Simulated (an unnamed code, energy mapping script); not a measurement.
## Spin model of EuS in the rock-salt structure from collinear orders

Aim: the exchange couplings of EuS in the rock-salt structure from the energies of a few collinear orders, and the ordering temperature that they give.

Program: the unnamed code. Level of theory: HSE06; plane waves, collinear spin, no spin–orbit coupling. Results are calculated unless marked as measured.

## Step 1: The structure

It takes space group Fm-3m (No. 225, cubic). The conventional cell has a = 5.983 Å, b = 5.983 Å, c = 5.983 Å, α = 90.00°, β = 90.00°, γ = 90.00°. Nearest to Eu lie 6 S at 2.99 Å. S has 6 Eu at 2.99 Å nearest. rocksalt prototype, lattice guessed from radii. Farther neighbours and most contacts between anions are not listed.

This cell was built for the study (rocksalt prototype, lattice guessed from radii), not taken from an experiment; the compound need not form in this structure.

The cell was relaxed beforehand in the unnamed code under PBE with U = 4.8 eV on Eu f, ortho-atomic projectors, from parallel moments.

A hybrid functional removes part of the self-interaction of all shells with no element-specific parameter, at many times the cost.

## Step 2: Parallel start in cell A (4 atoms)

The parallel order is the zero of energy for this cell and mesh.

The input, input.yaml:

```yaml
crystal:
  lattice:
    - [0.0, -2.991571487, -2.991571487]
    - [0.0, 2.991571487, -2.991571487]
    - [5.983142974, 0.0, 0.0]
  atoms:
    - { symbol: Eu, position: [0.5, 0.5, 0.5], spin: 7.0 }
    - { symbol: Eu, position: [0.0, 0.0, 0.0], spin: 7.0 }
    - { symbol: S, position: [0.5, 0.5, 0.0] }
    - { symbol: S, position: [0.0, 0.0, 0.5] }
magnetization:
  spin_polarized: true
kpoints:
  mp_grid: { grid: [4, 4, 3] }
hamiltonian:
  xc: hse06
scf:
  occupations: { method: fermi_dirac, width: 0.05 }
output:
  eigenvalues: true
```

Command:

```
> dft run input.yaml --threads 4 --pin off --max-ram 8192MiB --backend cpu --events-out ev --progress --plain --runs-dir out
```

Numbers of over 12 decimals in the logs are rounded to 6 here.

What it wrote:

```text
Engine: dft, aarch64-unknown-linux-gnu
Pseudopotentials: kind: paw
Pseudopotential: Eu, paw, valence charge 17, recommended cutoff 420 eV (normal), Eu.paw
Pseudopotential: S, paw, valence charge 6, recommended cutoff 420 eV (normal), S.paw
Functional definition: HSE06
  parameter a = 0.25
  parameter omega = 0.11/bohr
  exchange = pbe_x - a*pbe_x_sr(omega) + a*exact_x_sr(omega)
  correlation = pbe_c
Crystal: 4 atoms, lattice volume = 107.092 Å³
Basis set: ecut = 420 eV, 2071 PW (Γ)
Bands: 36, of which v1, the nominal top of the filled ones, is band 23 counted from 1 (22 counted from 0)
Symmetry: 32 space group operations
Space group: Fm-3m (ITA 225), of the structure as read, at distance tolerance 4.7e-5 Å
Magnetic group: BNS 225.116 (UNI 1618), of the structure as read, at distance tolerance 4.7e-5 Å
k-points: 12 of 48
Non-local potential: Eu, projectors of the file, l = 0: 3, l = 1: 2, l = 2: 2, l = 3: 3
Non-local potential: S, projectors of the file, l = 0: 2, l = 1: 2, l = 2: 2
PAW form: soft (Blöchl's): semilocal exchange-correlation on the pseudo side does not see the compensation charge
PAW frozen core: Eu, regenerated for the run's functional, and the local potential with it (the file was generated under x = pbe(κ = 0.804, μ = 0.219515), c = pbe(β = 0.066725))
PAW frozen core: S, regenerated for the run's functional, and the local potential with it (the file was generated under x = pbe(κ = 0.804, μ = 0.219515), c = pbe(β = 0.066725))
PAW one-centre angular grid: Eu, 590 points (default); XC on 96 Gauss nodes
PAW one-centre angular grid: S, 110 points (default); XC on 64 Gauss nodes
Initial density: superposition of atomic densities (chi_scale 0.1, normalization cell)
Starting moments: Σ|m| = 14 μB on 2 of 4 sites
Initial wavefunctions: pseudopotential atomic-orbital guess
Functional: x = pbe(κ = 0.804, μ = 0.219515), c = pbe(β = 0.066725), warm-up for x = pbe(κ = 0.804, μ = 0.219515) + 0.25 (exact − pbe) at short range (hse, ω = 0.207870 Å⁻¹), c = pbe(β = 0.066725); HSE06 as pw.x's `hse` composes it (authors' and Libxc's form: `xc: wpbeh`)
iter 1 solved again at ethr=1.33e-2 eV; its pass at ethr=1.00e-1 eV (dr2=6.12e0 eV) is discarded
SCF iter   1: F=—  HF=-19341.761471 eV  |F-HF|=—  |Δ(HF+E_count)|=         —  Δρ=2.81e-1 (↑2.81e-1 ↓2.11e-1)  dr2=6.04e0  dr2_m=5.89e1  M=14.000 μB ∫|m|=14.485 μB  β_m=1.00  ethr=1.33e-2  ⟨swp⟩=2.5  Hψ=3866  notcnv=0
preconditioner: auto → none  [insulator: Δε(μ)=0.451 eV  Ē_g=10.604 eV  σ=0.050 eV  W_gap=0.98  n_scr=28 (ndim 8)  ℏωp=23.3 eV  f_vac=0.000  D(μ)=0.03/eV (n_scr^D=0)]
SCF iter   2: F=—  HF=-19328.513887 eV  |F-HF|=—  |Δ(HF+E_count)|=    1.32e1  Δρ=2.35e-2 (↑1.08e-2 ↓2.35e-2)  dr2=1.12e0  dr2_m=9.03e-2  M=13.778 μB ∫|m|=14.068 μB  β_m=0.30  ethr=1.31e-2  ⟨swp⟩=5.0  Hψ=2651  notcnv=0  defer=1
preconditioner: auto → Kerker (q_TF=auto, 2.370 Å⁻¹)  [metal: Δε(μ)=0.084 eV  Ē_g=10.879 eV  σ=0.050 eV  W_gap=0.40  n_scr=28 (ndim 8)  ℏωp=23.3 eV  f_vac=0.000  D(μ)=4.80/eV (n_scr^D=36)]
spin=Collinear: Kerker preconditioning applied to the charge; magnetization (m = ρ↑ − ρ↓) channel mixes plain (no charge-response kernel on spin).
SCF iter   3: F=—  HF=-19335.447703 eV  |F-HF|=—  |Δ(HF+E_count)|=    6.93e0  Δρ=3.48e-2 (↑3.48e-2 ↓1.24e-2)  dr2=7.69e-1  dr2_m=4.74e-1  M=13.997 μB ∫|m|=14.301 μB  β_m=1.00  ethr=2.43e-3  ⟨swp⟩=4.5  Hψ=2207  notcnv=0  defer=5
SCF iter   4: F=—  HF=-19340.405467 eV  |F-HF|=—  |Δ(HF+E_count)|=    4.96e0  Δρ=2.82e-2 (↑2.82e-2 ↓4.07e-3)  dr2=6.87e-1  dr2_m=2.25e-1  M=13.784 μB ∫|m|=14.019 μB  β_m=0.30  ethr=1.67e-3  ⟨swp⟩=5.5  Hψ=2847  notcnv=0  defer=4
SCF iter   5: F=—  HF=-19343.044871 eV  |F-HF|=—  |Δ(HF+E_count)|=    2.64e0  Δρ=1.25e-2 (↑1.25e-2 ↓5.56e-3)  dr2=2.44e-1  dr2_m=2.23e-2  M=13.987 μB ∫|m|=14.256 μB  β_m=1.00  ethr=1.49e-3  ⟨swp⟩=5.2  Hψ=2467  notcnv=0
SCF iter   6: F=—  HF=-19344.553543 eV  |F-HF|=—  |Δ(HF+E_count)|=    1.51e0  Δρ=1.10e-2 (↑1.10e-2 ↓3.73e-3)  dr2=1.78e-1  dr2_m=1.78e-2  M=13.986 μB ∫|m|=14.249 μB  β_m=1.00  ethr=5.30e-4  ⟨swp⟩=3.9  Hψ=2013  notcnv=0
iter 7 solved again at ethr=1.08e-5 eV; its pass at ethr=3.87e-4 eV (dr2=4.96e-3 eV) is discarded
SCF iter   7: F=—  HF=-19345.252568 eV  |F-HF|=—  |Δ(HF+E_count)|=   6.99e-1  Δρ=1.87e-3 (↑8.48e-4 ↓1.87e-3)  dr2=2.06e-3  dr2_m=1.35e-3  M=13.898 μB ∫|m|=14.155 μB  β_m=0.30  ethr=1.08e-5  ⟨swp⟩=3.8  Hψ=4162  notcnv=0  defer=2
eigensolver tolerance schedule: the retry pair's looser diagonalisation over-reported the residual by 1.40 of it (diagonalisation noise at 1.50 of the residual, at the tolerance the schedule requests for it); recorded, not acted on — ethr = c·dr2/N_el stays at c = 1.0e-1
SCF iter   8: F=—  HF=-19345.523697 eV  |F-HF|=—  |Δ(HF+E_count)|=   2.71e-1  Δρ=1.91e-3 (↑1.91e-3 ↓1.67e-3)  dr2=3.12e-4  dr2_m=3.08e-3  M=13.889 μB ∫|m|=14.145 μB  β_m=0.30  ethr=4.48e-6  ⟨swp⟩=4.3  Hψ=2423  notcnv=0  defer=1
[...]
spin-set hold released at iteration 8 (site moments contracting): the magnetisation degrees of freedom join the quasi-Newton model from the next iteration; the mixer history was flushed
[...]
SCF 1 converged in 18 iterations: F = -19345.776551 eV  dr2 = 4.18e-10
[...]
SCF 2 stopped early in 7 iterations: F = -19351.936582 eV  dr2 = 1.29e-5
  greatest PAW one-centre occupation: 0.995 electrons in one spin orbital (limit 2), on the Eu atom at site 1 (counted from 0), in its partial waves of l = 0
hybrid outer 1: dexx = +1.002e-1 eV, tail = 2.24e-3 eV
Exchange kernel: α = 0.2500, screened, ω = 0.2079 Å⁻¹, Wigner–Seitz truncation, v(0) = 1040.1696 eV·Å³, q-mesh 4×4×3, nearest image of the exchange supercell L = 16.92 Å, pair-density grid 24×24×30, without the augmentation charges, whose exchange is taken in its separable form by FFT convolution over the k-point mesh (sized by the pseudopotential files, 30×30×40 at the most), smooth part of the exact exchange by density-matrix convolution
Frozen-core exchange: fock
SCF iter   1: F=—  HF=-19351.936121 eV  |F-HF|=—  |Δ(HF+E_count)|=         —  Δρ=1.62e-4 (↑1.62e-4 ↓5.39e-5)  dr2=2.37e-5  dr2_m=3.27e-6  M=14.000 μB ∫|m|=14.235 μB  β_m=0.30  ethr=2.44e-5  ⟨swp⟩=5.0  Hψ=2098  notcnv=2
preconditioner: auto → none  [insulator: Δε(μ)=0.769 eV  Ē_g=14.587 eV  σ=0.050 eV  W_gap=1.00  n_scr=28 (ndim 8)  ℏωp=23.3 eV  f_vac=0.000  D(μ)=0.00/eV (n_scr^D=0)]
SCF iter   2: F=—  HF=-19351.936206 eV  |F-HF|=—  |Δ(HF+E_count)|=   8.55e-5  Δρ=1.66e-4 (↑1.66e-4 ↓3.90e-5)  dr2=2.57e-5  dr2_m=4.32e-6  M=14.000 μB ∫|m|=14.238 μB  β_m=0.30  ethr=4.51e-8  ⟨swp⟩=5.6  Hψ=2676  notcnv=0  defer=8
SCF iter   3: F=—  HF=-19351.936215 eV  |F-HF|=—  |Δ(HF+E_count)|=   9.28e-6  Δρ=1.12e-4 (↑1.12e-4 ↓2.33e-5)  dr2=9.68e-6  dr2_m=2.25e-6  M=14.000 μB ∫|m|=14.238 μB  β_m=0.53  ethr=4.51e-8  ⟨swp⟩=4.5  Hψ=1720  notcnv=0  defer=27
iter 4 solved again at ethr=2.02e-9 eV; its pass at ethr=2.07e-8 eV (dr2=9.27e-7 eV) is discarded
SCF iter   4: F=—  HF=-19351.936213 eV  |F-HF|=—  |Δ(HF+E_count)|=   2.29e-6  Δρ=3.96e-5 (↑3.96e-5 ↓1.54e-5)  dr2=8.68e-7  dr2_m=4.22e-7  M=14.000 μB ∫|m|=14.239 μB  β_m=0.60  ethr=2.02e-9  ⟨swp⟩=5.1  Hψ=4096  notcnv=0  defer=14
eigensolver tolerance schedule: the retry pair's looser diagonalisation over-reported the residual by 0.16 of it (diagonalisation noise at 0.18 of the residual, at the tolerance the schedule requests for it); recorded, not acted on — ethr = c·dr2/N_el stays at c = 1.0e-1
SCF iter   5: F=—  HF=-19351.936213 eV  |F-HF|=—  |Δ(HF+E_count)|=   1.60e-7  Δρ=1.18e-5 (↑1.18e-5 ↓8.47e-6)  dr2=2.39e-7  dr2_m=3.16e-8  M=14.000 μB ∫|m|=14.240 μB  β_m=0.61  ethr=1.73e-9  ⟨swp⟩=5.8  Hψ=2664  notcnv=0  defer=5
SCF iter   6: F=-19351.936213 eV  HF=-19351.936213 eV  |F-HF|=3.30e-9  |Δ(HF+E_count)|=   3.49e-8  Δρ=2.96e-6 (↑2.96e-6 ↓2.81e-6)  dr2=6.80e-9  dr2_m=6.24e-9  M=14.000 μB ∫|m|=14.240 μB  ethr=4.59e-10  ⟨swp⟩=5.2  Hψ=2180  notcnv=1  defer=47
SCF 3 converged in 6 iterations: F = -19351.936213 eV  dr2 = 6.80e-9
hybrid outer 2: dexx = +6.932e-5 eV, tail = 1.50e-6 eV, Δε = 2.69e-2 eV (about 1.32e-3 eV left of the loop's levels)
Exchange kernel: α = 0.2500, screened, ω = 0.2079 Å⁻¹, Wigner–Seitz truncation, v(0) = 1040.1696 eV·Å³, q-mesh 4×4×3, nearest image of the exchange supercell L = 16.92 Å, pair-density grid 24×24×30, without the augmentation charges, whose exchange is taken in its separable form by FFT convolution over the k-point mesh (sized by the pseudopotential files, 30×30×40 at the most), smooth part of the exact exchange by density-matrix convolution
Frozen-core exchange: fock
SCF iter   1: F=—  HF=-19351.936199 eV  |F-HF|=—  |Δ(HF+E_count)|=         —  Δρ=8.00e-6 (↑8.00e-6 ↓2.59e-6)  dr2=1.34e-7  dr2_m=1.43e-8  M=14.000 μB ∫|m|=14.239 μB  β_m=0.30  ethr=1.63e-8  ⟨swp⟩=8.2  Hψ=2552  notcnv=1
preconditioner: auto → none  [insulator: Δε(μ)=0.772 eV  Ē_g=14.571 eV  σ=0.050 eV  W_gap=1.00  n_scr=28 (ndim 8)  ℏωp=23.3 eV  f_vac=0.000  D(μ)=0.00/eV (n_scr^D=0)]
SCF iter   2: F=-19351.936200 eV  HF=-19351.936200 eV  |F-HF|=3.18e-8  |Δ(HF+E_count)|=   6.61e-7  Δρ=7.35e-6 (↑7.35e-6 ↓1.30e-6)  dr2=6.11e-8  dr2_m=1.28e-8  M=14.000 μB ∫|m|=14.239 μB  ethr=1.73e-10  ⟨swp⟩=5.8  Hψ=2169  notcnv=0  defer=31
SCF 4 converged in 2 iterations: F = -19351.936200 eV  dr2 = 6.11e-8
hybrid outer 3: dexx = +6.793e-7 eV, tail = 2.28e-7 eV, Δε = 4.19e-4 eV (about 9.89e-5 eV left of the loop's levels)
this state was not tested for a lower state beside it, because the functional holds exact exchange (a hybrid, or Hartree-Fock), whose exchange loop this test does not read (fock_operator); the stability check (scf.self_checks: high) cannot read this state: a pseudopotential is PAW: the check reads norm-conserving sets alone
hybrid SCF converged: 3 outer / 15 inner (+18 warm-up), last move |dexx| = 6.79e-7 eV, tail = 2.28e-7 eV
Magnetization: 14.0000 μB (30.0000 up, 16.0000 down)
Absolute magnetization: 14.2391 μB (∫|ρ↑−ρ↓|, with the PAW one-centre terms)
Spin contamination: 0.0172 ħ² per cell (⟨S²⟩ above its minimum at these occupations)
Per-site moments (μB) at R_I (Å): [(6.893470, 1.234023), (6.893470, 1.234023), (-0.056863, 1.234023), (-0.056863, 1.234023)]
Free energy (F): -19351.936200 eV
Frozen-core exchange: fock
Harris-Foulkes:  -19351.936200 eV  (|F-HF|=3.18e-8)
Internal energy: -19351.936174 eV  (E = F + TS)
E sigma→0 (E₀):  -19351.936187 eV
Entropy (-TS):   -0.000025 eV (-0.006 meV/atom)
Fermi energy:    9.400750 eV
--- Per-component energies (eV) ---
  E_band       = -78.339053
  E_kinetic    = 908.746022
  E_local      = -4364.972403  (includes V_loc(G=0)·N_el)
  E_nonlocal   = 1024.208588
  E_hartree    = 1740.754590
  E_xc         = -439.246245
  E_vxc        = -462.215328  (∫ρ·V_xc dr)
  E_exx        = -127.532027  (= α·E_x^exact, valence–valence)
  E_paw        = -13973.075358  (= ΣΔE_a)
  E_vpaw       = -410.543896  (= ΣTr[D̂ρ^β])
  E_aug_tail   = 0.000003  (compensation charges beyond the density's cutoff)
  E_ewald      = -4121.202996
  E_core_change = 0.383653  (= ΣΔE_core)
  E_smearing   = -0.000025  (= −TS)
  E_closure    = -0.000000  (closes the sum)
  Σ components = -19351.936200   (vs F -19351.936200, Δ=0.00e0)
--- Band table (eV; the first three rows and the last of 24) ---
  k-point 0 ↑: bands = [... 19 lower, 8.4410, 8.4410, 8.4812, 8.4974, 8.4974, 8.4997, 8.7638, 8.7638, ... 9 higher]
  k-point 1 ↑: bands = [... 19 lower, 8.4339, 8.4339, 8.4558, 8.4634, 8.4634, 8.4714, 8.6178, 8.7656, ... 9 higher]
  k-point 2 ↑: bands = [... 19 lower, 8.4368, 8.4402, 8.4498, 8.4548, 8.4635, 8.4837, 8.4895, 8.5937, ... 9 higher]
  k-point 11 ↓: bands = [... 19 lower, 14.5149, 15.0265, 15.0265, 16.0471, 16.0471, 17.1773, 17.1773, 17.1815, ... 9 higher]
```

It took 47 s on 4 threads of Arm Neoverse V1, shared host; peak memory 1.4 GiB; 2.7 min of CPU time.

Reading the cycles: dr2 is the Hartree energy of the density residual (eV), the measure of convergence; HF is the Harris–Foulkes estimate of the energy, which meets the free energy F at convergence.

Spin moment in the sphere by atom:

| atom | spin moment in the sphere (μB) |
| --- | --- |
| Eu1 | 6.89 |
| Eu2 | 6.89 |
| S3 | -0.06 |
| S4 | -0.06 |

The run ends ferromagnetic.

## Step 3: Run 2 (compensated +−; cell A, 4 atoms)

This order reverses 8 of the 12 neighbours at 4.23 Å and 0 of the 6 neighbours at 5.98 Å, counted for an average magnetic atom.

Changes to input.yaml since step 2:

```diff
@@ -7,3 +7,3 @@
     - { symbol: Eu, position: [0.5, 0.5, 0.5], spin: 7.0 }
-    - { symbol: Eu, position: [0.0, 0.0, 0.0], spin: 7.0 }
+    - { symbol: Eu, position: [0.0, 0.0, 0.0], spin: -7.0 }
     - { symbol: S, position: [0.5, 0.5, 0.0] }
```

What it wrote:

```text
[...]
Crystal: 4 atoms, lattice volume = 107.092 Å³
Basis set: ecut = 420 eV, 2071 PW (Γ)
Bands: 36, of which v1, the nominal top of the filled ones, is band 23 counted from 1 (22 counted from 0)
Symmetry: 16 space group operations
[...]
k-points: 12 of 48
[...]
Starting moments: Σ|m| = 14 μB on 2 of 4 sites
Starting magnetic order: antiferromagnet; a translation exchanges its spin sublattices: spin-degenerate at every k-point
[...]
the translation (0.5, 0.5, 0.5) carries every atom to within crystal.symmetry.tolerance of an atom of its element with the starting moment reversed, but both spin channels are solved: under a hybrid functional one channel is solved only on norm-conserving pseudopotentials (hamiltonian.pseudopotentials.kind)
[...]
SCF iter  24: F=-19345.733994 eV  HF=-19345.733994 eV  |F-HF|=4.73e-11  |Δ(HF+E_count)|=  5.82e-11  Δρ=1.62e-7 (↑1.62e-7 ↓1.25e-7)  dr2=4.65e-11  dr2_m=8.59e-12  M=0.000 μB ∫|m|=13.847 μB  ethr=5.96e-12  ⟨swp⟩=3.0  Hψ=1466  notcnv=0
SCF 1 converged in 24 iterations: F = -19345.733994 eV  dr2 = 4.65e-11
[...]
Frozen-core exchange: fock
[...]
SCF 2 stopped early in 7 iterations: F = -19351.920890 eV  dr2 = 1.63e-5
[...]
hybrid outer 1: dexx = +9.278e-2 eV, tail = 1.92e-3 eV
[...]
Frozen-core exchange: fock
[...]
SCF 3 converged in 5 iterations: F = -19351.922173 eV  dr2 = 1.76e-8
[...]
Frozen-core exchange: fock
[...]
SCF 4 converged in 2 iterations: F = -19351.922177 eV  dr2 = 1.19e-8
[...]
Magnetization: -0.0000 μB (23.0000 up, 23.0000 down)
Absolute magnetization: 14.0773 μB (∫|ρ↑−ρ↓|, with the PAW one-centre terms)
[...]
Per-site moments (μB) at R_I (Å): [(6.887286, 1.234023), (-6.887286, 1.234023), (0.019618, 1.234023), (-0.019619, 1.234023)]
Free energy (F): -19351.922177 eV
Frozen-core exchange: fock
[...]
Internal energy: -19351.922176 eV  (E = F + TS)
E sigma→0 (E₀):  -19351.922176 eV
Entropy (-TS):   -0.000001 eV (-0.000 meV/atom)
Fermi energy:    9.470703 eV
[...]
--- Band table (eV; the first three rows and the last of 24) ---
  k-point 0 ↑: bands = [... 19 lower, 8.5448, 8.7557, 8.8659, 8.8659, 10.0449, 11.6945, 12.1926, 12.1926, ... 9 higher]
  k-point 1 ↑: bands = [... 19 lower, 8.4851, 8.5601, 8.8226, 8.8226, 10.3991, 11.5877, 12.4835, 13.2337, ... 9 higher]
  k-point 2 ↑: bands = [... 19 lower, 8.5340, 8.5768, 8.6186, 8.6348, 11.5360, 12.2291, 12.6406, 12.7552, ... 9 higher]
  k-point 11 ↓: bands = [... 19 lower, 8.4849, 8.5055, 8.5260, 8.5739, 11.4615, 11.4615, 14.3515, 14.3515, ... 9 higher]
```

The job ended after 52 s (4 threads; peak memory 1.4 GiB; 3 min of CPU time).

Spin moment in the sphere by atom:

| atom | spin moment in the sphere (μB) |
| --- | --- |
| Eu1 | 6.89 |
| Eu2 | -6.89 |
| S3 | 0.02 |
| S4 | -0.02 |

The run ends antiferromagnetic, 7.01 meV a magnetic atom above the parallel order of its cell.

(Continued in part 2 of 2.)

[Logs and program files are shortened in this print: banners, set-up blocks, solver, clock and traceback lines can be left out without a mark of their own.]

[Logs are printed without paths, hosts, clocks, repeated set-up lines and the standing remarks that a program may print on its own settings, such as how far it seeks lower states.]

[Hosts, paths, dates, database ids (printed as entryN), source tags and the programs' standing remarks are cut or masked in the printed files.]

[Where a cell is said to come from a database of computed structures, the database is the Materials Project.]
